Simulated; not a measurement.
Entries from a set of simulations; values are calculated unless marked as measured.

### TiGe2N4 monolayer in a perpendicular field

The cell holds 7 atoms: 4 N, 2 Ge and 1 Ti. Its edges and angles: a = 3.037 Å, b = 3.037 Å, c = 25.291 Å, α = 90.0°, β = 90.0°, γ = 120.0°. Vacuum lies along c.

```xyz
7
Lattice="3.0371 0.0000 0.0000 -1.5185 2.6302 0.0000 0.0000 0.0000 25.2915" Properties=species:S:1:pos:R:3
N     0.0000    0.0000    9.0000
Ge    0.0000    1.7534    9.6233
N     0.0000    1.7534   11.4997
Ti    0.0000    0.0000   12.6457
N     0.0000    1.7534   13.7918
Ge    0.0000    1.7534   15.6682
N     0.0000    0.0000   16.2915
```

```
method                                     : plane-wave DFT, PBE-D3(BJ), built-in PAW (and 1 further level or step)
program                                    : unnamed code
settings of one run                        : cutoff 420 eV, 18×18×1 k-mesh, smearing width 0.02585 eV, 1 layers, stack TiGe2N4 monolayer
cost                                       : 4 runs, 3.8 min in all on 2 threads of Intel Xeon Platinum 8375C at 2.90GHz (Ice Lake), shared host (the runs of this entry)
notes                                      : The program’s warnings: xc potential rough in thin density. Semilocal functionals give gaps that are too small, and excitons are not included. Spin-orbit coupling is left out. The outer anions sit over the metal atoms, one of several polytypes of such layers and not the lowest for every compound.
gap without field                          : 1.31 eV
ionisation energy, upper face              : 6.87 eV
electron affinity, upper face              : 5.57 eV
equivalent conductor thickness, atoms held : 8.32 Å
```

The induced dipole equals that of a perfect conductor 8.32 Å thick, while the outer atoms lie 7.29 Å apart; an out-of-plane ε follows only once a thickness t is chosen, by 1 − 1/ε = 8.32 Å / t. The gap stays within 0.01 eV of 1.31 eV over the fields run, up to 0.1 V/Å in size.

**1T-ZnBrI monolayer in a perpendicular field**

The cell holds 3 atoms: 1 I, 1 Zn and 1 Br. Its edges and angles: a = 3.908 Å, b = 3.908 Å, c = 21.112 Å, α = 90.0°, β = 90.0°, γ = 120.0°. Vacuum lies along c.

```
method                                     : plane-wave DFT, PBE-D3(BJ), built-in PAW (and 1 further level or step)
program                                    : unnamed code
settings of one run                        : cutoff 420 eV, 18×18×1 k-mesh, smearing width 0.02585 eV, 1 layers, stack 1T-ZnBrI monolayer
cost                                       : 4 runs, 2.2 min in all on 2 threads of Intel Xeon Platinum 8375C at 2.90GHz (Ice Lake), shared host (the runs of this entry)
notes                                      : The program’s warnings: xc potential rough in thin density. Semilocal functionals give gaps that are too small, and excitons are not included. Spin-orbit coupling is left out, which matters for the bands of elements this heavy.
gap without field                          : 2.12 eV
ionisation energy, upper face              : 6.17 eV
electron affinity, upper face              : 4.04 eV
step between the vacuum levels             : 0.360 eV
equivalent conductor thickness, atoms held : 4.99 Å
```

The induced dipole equals that of a perfect conductor 4.99 Å thick, while the outer atoms lie 3.11 Å apart; an out-of-plane ε follows only once a thickness t is chosen, by 1 − 1/ε = 4.99 Å / t. The two faces differ: the vacuum level above lies 0.36 eV higher than the one below.

### 1T-CoClBr monolayer in a perpendicular field

The cell holds 3 atoms: 1 Br, 1 Co and 1 Cl. Cell: a = 3.488 Å, b = 3.488 Å, c = 20.629 Å, α = 90.0°, β = 90.0°, γ = 120.0°. Vacuum lies along c.

```
method                                     : plane-wave DFT, PBE-D3(BJ), built-in PAW (and 1 further level or step)
program                                    : unnamed code
settings of one run                        : cutoff 420 eV, 18×18×1 k-mesh, smearing width 0.02585 eV, collinear spin, 1 layers, stack 1T-CoClBr monolayer, starting moments 0.01 0.92 0.03 μB
cost                                       : 4 runs, 4.7 min in all on 2 threads of Intel Xeon Platinum 8375C at 2.90GHz (Ice Lake), shared host (the runs of this entry)
notes                                      : The run is spin-polarised, with a total moment of 2.96 μB a cell (absolute 2.99). The program’s warnings: stability check not made and xc potential rough in thin density. There is no gap over 0.03 eV, with or without the field. For an open d or f shell that can be the fault of a semilocal functional without a Hubbard term. Spin-orbit coupling is left out.
gap without field                          : none
work function, upper face                  : 5.81 eV
step between the vacuum levels             : 0.286 eV
equivalent conductor thickness, atoms held : 4.30 Å
```

The induced dipole equals that of a perfect conductor 4.30 Å thick, while the outer atoms lie 2.63 Å apart. The two faces differ: the vacuum level above lies 0.29 eV higher than the one below.

[Logs are printed without paths, hosts, clocks, repeated set-up lines and the standing remarks that a program may print on its own settings, such as how far it seeks lower states.]

[Hosts, paths, dates, database ids (printed as entryN), source tags and the programs' standing remarks are cut or masked in the printed files.]

[Maps of the electrostatic potential energy from the program leave out the sawtooth potential of an applied field or a dipole correction, so their vacuum need not be flat; planar profiles and work functions include it.]
